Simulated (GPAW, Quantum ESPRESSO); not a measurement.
# TiPd (Pm-3m): the Ti K absorption edge, part 3 of 4

Aim: the Ti K edge of TiPd (Pm-3m) by two routes, a Lanczos recursion (XSpectra) and a sum over empty bands (GPAW), to see which features are robust.

Quantum ESPRESSO 7.5 and GPAW 26.7.0; core-hole supercells, plane-wave PAW LDA.

So far. Step 8 (Spectrum with XCH, Ti atom 2 (Quantum ESPRESSO)): The total-energy difference is 4971.42 eV. One term is added: -22.68 eV, since the hole is spin-paired here and a spin-polarised one costs that much less in the free atom (computed apart). The photon energy is then 4948.74 eV. The tabulated edge of the element is 4966 eV. The functional leaves an error in such absolute values: in the free atom LDA prices this hole 13.2 eV below PBE (computed apart), and PBE is itself good to a few eV.

## 9. Another broadening

Level of this step: X-ray absorption near-edge structure, plane-wave PAW LDA, one-electron final states by a Lanczos continued fraction (Quantum ESPRESSO).

The final state's lifetime shortens with energy, so measured features broaden above the edge; the saved Lanczos coefficients are redrawn with a width that grows.

Input file xspectra_plot.in:

```
&input_xspectra
   calculation='xanes_dipole', edge='K'
   prefix='x', outdir='tmp', xiabs=2, xe0=11.1605
   xonly_plot=.true., x_save_file='xanes.sav'
   xniter=3000, xcheck_conv=20, xerror=0.005
   xcoordcrys=.false., xepsilon(1)=1, xepsilon(2)=0, xepsilon(3)=0
/
&plot
   xnepoint=413, xemin=-10, xemax=45, terminator=.true., cut_occ_states=.true.
   gamma_mode='variable', gamma_energy(1)=4, gamma_energy(2)=25, gamma_value(1)=0.47, gamma_value(2)=4
/
&pseudos
   filecore='../Ti.wfc'
/
&cut_occ
   cut_desmooth=0.1, cut_stepl=0.05, cut_stepu=0.05, cut_ierror=1e-5
/
5 5 5 0 0 0
```

Run with:

```bash
OMP_NUM_THREADS=1 xspectra.x -in xspectra_plot.in > xspectra_plot.out
```

Numbers of over 12 decimals in the logs are rounded to 6 here.

The log of the run:

```text
     [... banner and references ...]
Reading input_file
     -------------------------------------------------------------------------

     calculation: xanes_dipole

     xonly_plot: TRUE
        => only the spectrum plot

     main plot parameters:
        cut_occ_states: TRUE
        gamma_mode:  variable
        -> first, constant up to point ( 4.00, 0.47) [eV]
        -> then, linear up to point (25.00, 4.00) [eV]
        -> finally, constant up to xemax
        xemin [eV]: -10.00
        xemax [eV]:  45.00
        xnepoint:  413
[...]
xemin [eV]: -10.00
        xemax [eV]:  45.00
        xnepoint:  413
        energy-dependent broadening parameter:
         -> first, constant up to point ( 4.00, 0.47) [eV]
         -> then, linear up to point (25.00, 4.00) [eV]
         -> finally, constant up to xemax
        Core level energy [eV]:  -4966.
         (from electron binding energy of neutral atoms in X-ray data booklet)

     Cross-section successfully written in xanes.dat

     -------------------------------------------------------------------------
                                END JOB XSpectra
     -------------------------------------------------------------------------
[key lines of the parts left out:]
Fermi level [eV]:  11.5229
```

It took 1.7 s on 1 MPI rank of Arm Neoverse V1, shared host; peak memory 0.05 GiB.

With a Lorentzian half width 0.47 eV up to 4 eV, rising linearly to 4 eV at 25 eV, the maxima are 0.5 eV (0.47), 4.8 eV (0.67) and 16.2 eV (1.51).

## 10. Quadrupole spectrum with XCH, Ti atom 2 (Quantum ESPRESSO)

Pre-edge features of transition metals can come from s→d transitions, which the dipole operator misses, so the quadrupole term is computed on the same field.

Changed against the first core-hole run: operator from dipole to quadrupole.

Input file xspectra.in:

```
&input_xspectra
   calculation='xanes_quadrupole', edge='K'
   prefix='x', outdir='tmp', xiabs=2, xe0=11.1605
   xonly_plot=.false., x_save_file='xanes.sav'
   xniter=3000, xcheck_conv=20, xerror=0.005
   xcoordcrys=.false., xepsilon(1)=1, xepsilon(2)=0, xepsilon(3)=0
   xkvec(1)=0, xkvec(2)=1, xkvec(3)=0
/
&plot
   xnepoint=226, xemin=-8, xemax=22, terminator=.true., cut_occ_states=.true.
   xgamma=0.4
/
&pseudos
   filecore='../Ti.wfc'
/
&cut_occ
   cut_desmooth=0.1, cut_stepl=0.05, cut_stepu=0.05, cut_ierror=1e-5
/
5 5 5 0 0 0
```

Run with:

```bash
OMP_NUM_THREADS=1 mpirun --oversubscribe --bind-to none -np 4 xspectra.x -nk 4 -in xspectra.in > xspectra.out
```

The log of the run:

```text
     [... banner and references ...]
Reading input_file

     calculation: xanes_qyadrupole

     xepsilon  [cartesian coordinates]:   1.000000   0.000000   0.000000

     xonly_plot: FALSE
        => complete calculation: Lanczos + spectrum plot

     filecore (core-wavefunction file): ../Ti.wfc

     main plot parameters:
        cut_occ_states: TRUE
        gamma_mode:  constant
        -> using xgamma [eV]:  0.40
        xemin [eV]:  -8.00
        xemax [eV]:  22.00
        xnepoint:  226
        xe0 [eV]:  11.160500 (energy zero read in input file)

[...]
Results of STEP 1 successfully written in x_save_file
     x_save_file name:
     ->  xanes.sav
     x_save_file version:  2

     ... End STEP 1 ...

     ... Begin STEP 2 ...

     The spectrum is calculated using the following parameters:
        xe0 [eV]:   11.1605
        the occupied states are elimintate from the spectrum
        xemin [eV]:  -8.00
        xemax [eV]:  22.00
        xnepoint:  226
        constant broadening parameter [eV]:    0.400
        Core level energy [eV]:  -4966.
         (from electron binding energy of neutral atoms in X-ray data booklet)

     Cross-section successfully written in xanes.dat

     ... End STEP 2 ...

                                END JOB XSpectra
```

It took 68 s on 4 MPI ranks; peak memory 0.22 GiB.

Dipole and quadrupole parts on one scale (eps x, k y):

```
E (eV)  dipole  quadrupole × 20
  -3.0    0.03             0.01
  -2.0    0.04             0.01
  -1.0    0.07             0.03
   0.0    0.30             0.15
   1.0    0.32             0.23
   2.0    0.22             0.13
   3.0    0.44             0.05
   4.0    0.56             0.03
   5.0    0.63             0.03
   6.0    0.49             0.02
   7.0    0.53             0.04
   8.0    0.84             0.04
   9.0    1.07             0.03
  10.0    1.05             0.03
  11.0    1.31             0.03
  12.0    1.12             0.02
  13.0    1.41             0.02
  14.0    1.42             0.02
  15.0    1.21             0.01
  16.0    2.05             0.01
  17.0    2.11             0.01
  18.0    1.26             0.01
  19.0    1.37             0.01
  20.0    0.94             0.02
  21.0    0.95             0.03
  22.0    0.94             0.02
```

## 11. The field without a hole (GPAW)

The second program starts from its own ground state, on the same cell and functional.

Input file scf.py:

```python
import numpy as np
from ase import Atoms
from ase.parallel import parprint, paropen
from gpaw import GPAW, PW, FermiDirac, Mixer, MixerDif, setup_paths
from gpaw.test import gen
setup_paths.insert(0, '.')
gen('Ti', name='nch1s', xcname='LDA', corehole=(1, 0, 0), write_xml=True)
from gpaw.mpi import world
world.barrier()

atoms = Atoms('PdTi',
    cell=[[3.18, 0, 0],
     [0, 3.18, 0],
     [0, 0, 3.18]],
    scaled_positions=[[0, 0, 0],
     [0.5, 0.5, 0.5]],
    pbc=True)
atoms.calc = calc = GPAW(legacy_gpaw=True, mode=PW(500, force_complex_dtype=True), xc='LDA', setups={1: 'nch1s'},
    kpts={'size': (8, 8, 8), 'gamma': True}, occupations=FermiDirac(0.05),
    charge=0, mixer=Mixer(0.1, 5, 50), maxiter=150,
    convergence={'density': 0.0001, 'eigenstates': 1e-6}, txt='scf.txt')
energy = atoms.get_potential_energy() + calc.get_reference_energy()
ef = calc.get_fermi_level()
out = dict(energy=energy, fermi=ef, forces=atoms.get_forces().tolist())
parprint(f'all-electron energy {energy:.4f} eV, Fermi level {ef:.4f} eV')
ev = np.array([[calc.get_eigenvalues(k, s) for k in range(len(calc.get_ibz_k_points()))] for s in range(calc.get_number_of_spins())])
out['homo'], out['lumo'], out['counts'] = ev[ev < ef].max(), ev[ev > ef].min(), sorted(set((ev < ef).sum((0, 2)).tolist()))
out['filled'] = (ev[:, 0] < ef).sum(1).tolist()
import json
with paropen('out.json', 'w') as f:
    json.dump(out, f)
```

Run with:

```bash
OMP_NUM_THREADS=1 mpirun -n 4 gpaw python scf.py
```

The log of the run:

```text
Input parameters:
  convergence: {density: 0.0001,
                eigenstates: 1e-06}
  kpts: {gamma: True,
         size: (8, 8, 8)}
  maxiter: 150
  mixer: {backend: pulay,
          beta: 0.1,
          method: separate,
          nmaxold: 5,
          weight: 50}
  mode: {ecut: 500.0,
         force_complex_dtype: True,
         name: pw}
  occupations: {fixmagmom: False,
                name: fermi-dirac,
[...]
4s(2) :    -0.168799     0.990650
3p(6) :    -1.425558     0.436626
4p(0) :    -0.056429     0.981035
3d(2) :    -0.164024     0.588737
*d    :     0.835976
--------------------------------

Diagonalizing with gridspacing h=0.050

state   all-electron     PAW
-------------------------------
3s:      -2.287902    -2.288205
3p:      -1.425558    -1.426242
3d:      -0.164024    -0.164519
*f:                    0.065395
-------------------------------
all-electron energy -160285.5755 eV, Fermi level 9.2298 eV
[key lines of the parts left out:]
Converged after 15 iterations.
Dipole moment: (-0.000000, 0.000000, -0.000000) |e|*Ang
Free energy:    -13.563270
Fermi level: 9.22977
```

The mesh shows no gap, so the system is treated as a metal and the core electron is put at the Fermi level (neutral cell).

## 12. Spectrum without a core hole, Ti atom 2 (GPAW)

Without a hole the spectrum is the empty density of states of the right symmetry on the absorber, weighted by matrix elements. It needs only the small cell and serves as the baseline. The data set with a hole of occupation 0 only carries the core orbital.

Input file xas.py:

```python
import numpy as np
from ase import Atoms
from ase.parallel import parprint, paropen
from gpaw import GPAW, PW, FermiDirac, Mixer, MixerDif, setup_paths
from gpaw.test import gen
setup_paths.insert(0, '.')
gen('Ti', name='nch1s', xcname='LDA', corehole=(1, 0, 0), write_xml=True)
from gpaw.mpi import world
world.barrier()

atoms = Atoms('PdTi',
    cell=[[3.18, 0, 0],
     [0, 3.18, 0],
     [0, 0, 3.18]],
    scaled_positions=[[0, 0, 0],
     [0.5, 0.5, 0.5]],
    pbc=True)
atoms.calc = calc = GPAW(legacy_gpaw=True, mode=PW(500, force_complex_dtype=True), xc='LDA', setups={1: 'nch1s'},
    kpts={'size': (11, 11, 11), 'gamma': True}, occupations=FermiDirac(0.1),
    charge=0, mixer=Mixer(0.1, 5, 50), maxiter=150,
    convergence={'density': 0.0001, 'eigenstates': 1e-6}, txt='scf.txt')
energy = atoms.get_potential_energy() + calc.get_reference_energy()
ef = calc.get_fermi_level()
out = dict(energy=energy, fermi=ef, forces=atoms.get_forces().tolist())
parprint(f'all-electron energy {energy:.4f} eV, Fermi level {ef:.4f} eV')
ev = np.array([[calc.get_eigenvalues(k, s) for k in range(len(calc.get_ibz_k_points()))] for s in range(calc.get_number_of_spins())])
out['homo'], out['lumo'], out['counts'] = ev[ev < ef].max(), ev[ev > ef].min(), sorted(set((ev < ef).sum((0, 2)).tolist()))
out['filled'] = (ev[:, 0] < ef).sum(1).tolist()

from ase.units import Ha
from gpaw.xas import dipole_matrix_elements
nb = int(calc.get_number_of_electrons() / 2) + 33
top = nb
nscf = calc.fixed_density(kpts={'size': (10, 10, 10), 'gamma': True},
    convergence={'eigenstates': 1.0}, txt='nscf.txt')
nscf.diagonalize_full_hamiltonian(nbands=nb)
cell = atoms.cell.array
ops = [cell.T @ U.T @ np.linalg.inv(cell.T) for U in nscf.wfs.kd.symmetry.op_scc]
E = np.arange(-25, 34, 0.1)
fwhm = np.interp(E, [4, 25], [0.94, 3.5])
Y, X, zero, highest = 0, 0, 1e9, 1e9
for spin in range(nscf.get_number_of_spins()):
    wfs = nscf.wfs
    A = dipole_matrix_elements(wfs.setups[1])
    eps = np.zeros((wfs.kd.nibzkpts, nb))
    d = np.zeros((3, A.shape[1], wfs.kd.nibzkpts, nb), complex)
    for kpt in wfs.kpt_u:
        if kpt.s == spin and 1 in kpt.P_ani:
            eps[kpt.k] = kpt.eps_n * Ha
            d[:, :, kpt.k] = (kpt.weight * wfs.nspins / 2) ** 0.5 * np.inner(A, kpt.P_ani[1])
    world.sum(eps)
    world.sum(d)
    T = np.einsum('amkn,bmkn->abkn', d, d.conj()).real
    T = sum(np.einsum('ai,ijkn,bj->abkn', R, T, R) for R in ops) / len(ops)
    empty = eps > ef
    zero, highest = min(zero, eps[empty].min()), min(highest, eps[:, top - 1].min())
    lines = [(eps, T, empty)] if spin == 0 else lines + [(eps, T, empty)]
for eps, T, empty in lines:
    f = np.einsum('aakn->akn', T).reshape(3, -1)
    x = eps.ravel() - zero
    w = np.interp(x, E, fwhm) / 2.35482
    g = np.exp(-0.5 * ((E[:, None] - x) / w) ** 2) / (w * (2 * np.pi) ** 0.5)
    Y = Y + (f * empty.ravel()) @ g.T
    X = X + (f * ~empty.ravel()) @ g.T
out.update(E=E.round(2).tolist(), xas=Y.tolist(), xes=X.tolist(), zero=zero, valid=highest - zero, nk=len(eps), nb=nb)
for i in range(0, len(E), 10):
    parprint(f'{E[i]:7.2f}', *(f'{v:10.3e}' for v in Y[:, i]))
import json
with paropen('out.json', 'w') as f:
    json.dump(out, f)
```

Run with:

```bash
OMP_NUM_THREADS=1 mpirun -n 4 gpaw python xas.py
```

The log of the run:

```text
Input parameters:
  convergence: {density: 0.0001,
                eigenstates: 1e-06}
  kpts: {gamma: True,
         size: (11, 11, 11)}
  maxiter: 150
  mixer: {backend: pulay,
          beta: 0.1,
          method: separate,
          nmaxold: 5,
          weight: 50}
  mode: {ecut: 500.0,
         force_complex_dtype: True,
         name: pw}
  occupations: {fixmagmom: False,
                name: fermi-dirac,
[...]
*d    :     0.835976
--------------------------------

Diagonalizing with gridspacing h=0.050

state   all-electron     PAW
-------------------------------
3s:      -2.287902    -2.288205
3p:      -1.425558    -1.426242
3d:      -0.164024    -0.164519
*f:                    0.065395
-------------------------------
all-electron energy -160285.5840 eV, Fermi level 9.2674 eV
[...]
32.00  4.623e-07  4.623e-07  4.623e-07
  33.00  4.684e-07  4.684e-07  4.684e-07
[key lines of the parts left out:]
Converged after 18 iterations.
Dipole moment: (0.000000, 0.000000, 0.000000) |e|*Ang
Free energy:    -13.610808
Fermi level: 9.26738
```

The Ti K spectrum, Ti atom 2, no core hole (energy from the lowest empty level; intensity scaled to a mean of 1 over the first 20 eV):

```
E (eV)  intensity
  -2.0       0.00
  -1.5       0.00
  -1.0       0.01
  -0.5       0.10
   0.0       0.53
   0.5       0.88
   1.0       0.57
   1.5       0.29
   2.0       0.27
   2.5       0.35
   3.0       0.53
   3.5       0.69
   4.0       0.74
   4.5       0.78
   5.0       0.69
   5.5       0.61
   6.0       0.56
   6.5       0.45
   7.0       0.51
   7.5       0.71
   8.0       0.93
   8.5       1.09
   9.0       1.13
   9.5       1.14
  10.0       1.18
  10.5       1.20
  11.0       1.23
  11.5       1.27
  12.0       1.30
  12.5       1.31
  13.0       1.31
  13.5       1.32
  14.0       1.32
  14.5       1.32
  15.0       1.37
  15.5       1.48
  16.0       1.60
  16.5       1.67
  17.0       1.64
  17.5       1.51
  18.0       1.32
  18.5       1.13
  19.0       0.97
  19.5       0.87
  20.0       0.81
  20.5       0.79
  21.0       0.80
  21.5       0.82
  22.0       0.86
  22.5       0.91
  23.0       0.95
  23.5       0.98
  24.0       0.99
  24.5       0.97
  25.0       0.94
  25.5       0.89
  26.0       0.84
  26.5       0.80
  27.0       0.76
  27.5       0.74
  28.0       0.74
  28.5       0.75
  29.0       0.78
  29.5       0.82
  30.0       0.86
  30.5       0.89
  31.0       0.90
  31.5       0.91
  32.0       0.91
```

Main maxima below 30 eV (height): 0.5 eV (0.88), 4.5 eV (0.78), 16.6 eV (1.67) and 23.9 eV (0.99). 

The same matrix elements for filled bands give the Ti K emission of Ti atom 2 (ground-state approximation; energy from the lowest empty level, largest value 1):

```
E (eV)  emission
-24.00      0.00
-23.25      0.00
-22.50      0.00
-21.75      0.00
-21.00      0.00
-20.25      0.00
-19.50      0.00
-18.75      0.00
-18.00      0.00
-17.25      0.00
-16.50      0.00
-15.75      0.00
-15.00      0.00
-14.25      0.00
-13.50      0.00
-12.75      0.00
-12.00      0.00
-11.25      0.00
-10.50      0.00
 -9.75      0.00
 -9.00      0.00
 -8.25      0.00
 -7.50      0.00
 -6.75      0.03
 -6.00      0.13
 -5.25      0.46
 -4.50      0.92
 -3.75      0.92
 -3.00      0.64
 -2.25      0.44
 -1.50      0.37
 -0.75      0.45
  0.00      0.31
  0.75      0.02
  1.50      0.00
  2.25      0.00
  3.00      0.00
```

Emission maxima: -4.2 eV (1.00) and -0.6 eV (0.46).

## 13. Supercell without a hole, the energy reference (GPAW)

Total energies of two programs can't be mixed, so the cell and mesh of GPAW's hole run get a reference energy of their own.

Edit scf.py of step 11 so:

```diff
@@ -10,11 +10,17 @@
 
-atoms = Atoms('PdTi',
-    cell=[[3.18, 0, 0],
-     [0, 3.18, 0],
-     [0, 0, 3.18]],
+atoms = Atoms('Pd4Ti4',
+    cell=[[3.18, 3.18, 3.18],
+     [-3.18, 3.18, -3.18],
+     [-3.18, -3.18, 3.18]],
     scaled_positions=[[0, 0, 0],
-     [0.5, 0.5, 0.5]],
+     [0, 0.5, 0.5],
+     [0.5, 0, 0.5],
+     [0.5, 0.5, 0],
+     [0.5, 0, 0],
+     [0.5, 0.5, 0.5],
+     [0, 0, 0.5],
+     [0, 0.5, 0]],
     pbc=True)
-atoms.calc = calc = GPAW(legacy_gpaw=True, mode=PW(500, force_complex_dtype=True), xc='LDA', setups={1: 'nch1s'},
-    kpts={'size': (8, 8, 8), 'gamma': True}, occupations=FermiDirac(0.05),
+atoms.calc = calc = GPAW(legacy_gpaw=True, mode=PW(500, force_complex_dtype=True), xc='LDA', setups={4: 'nch1s'},
+    kpts={'size': (6, 6, 6), 'gamma': True}, occupations=FermiDirac(0.1),
     charge=0, mixer=Mixer(0.1, 5, 50), maxiter=150,
```

Run with:

```bash
OMP_NUM_THREADS=1 mpirun -n 4 gpaw python scf.py
```

The log of the run:

```text
Input parameters:
  convergence: {density: 0.0001,
                eigenstates: 1e-06}
  kpts: {gamma: True,
         size: (6, 6, 6)}
  maxiter: 150
  mixer: {backend: pulay,
          beta: 0.1,
          method: separate,
          nmaxold: 5,
          weight: 50}
  mode: {ecut: 500.0,
         force_complex_dtype: True,
         name: pw}
  occupations: {fixmagmom: False,
                name: fermi-dirac,
[...]
4s(2) :    -0.168799     0.990650
3p(6) :    -1.425558     0.436626
4p(0) :    -0.056429     0.981035
3d(2) :    -0.164024     0.588737
*d    :     0.835976
--------------------------------

Diagonalizing with gridspacing h=0.050

state   all-electron     PAW
-------------------------------
3s:      -2.287902    -2.288205
3p:      -1.425558    -1.426242
3d:      -0.164024    -0.164519
*f:                    0.065395
-------------------------------
all-electron energy -641142.3625 eV, Fermi level 9.2580 eV
[key lines of the parts left out:]
Converged after 17 iterations.
Dipole moment: (0.000000, -0.000000, -0.000000) |e|*Ang
Free energy:    -54.454503
Fermi level: 9.25805
```

Reference energy: -641142.363 eV with the cores included.

(Continued in part 4 of 4.)

[Banner, clock and machine lines of the logs are left out without a mark of their own.]

[Logs are printed without paths, hosts, clocks, repeated set-up lines and the standing remarks that a program may print on its own settings, such as how far it seeks lower states.]

[Hosts, paths, dates, database ids (printed as entryN), source tags and the programs' standing remarks are cut or masked in the printed files.]

[Lists of maxima count a maximum above −3 eV only where it reaches 4 % of the highest in the window and stands out from its surroundings by 2 % of it (1.5 % where it reaches 55 %); shoulders and weaker maxima are passed over, and of the rest the first, up to two pre-edge ones and the few strongest are named.]
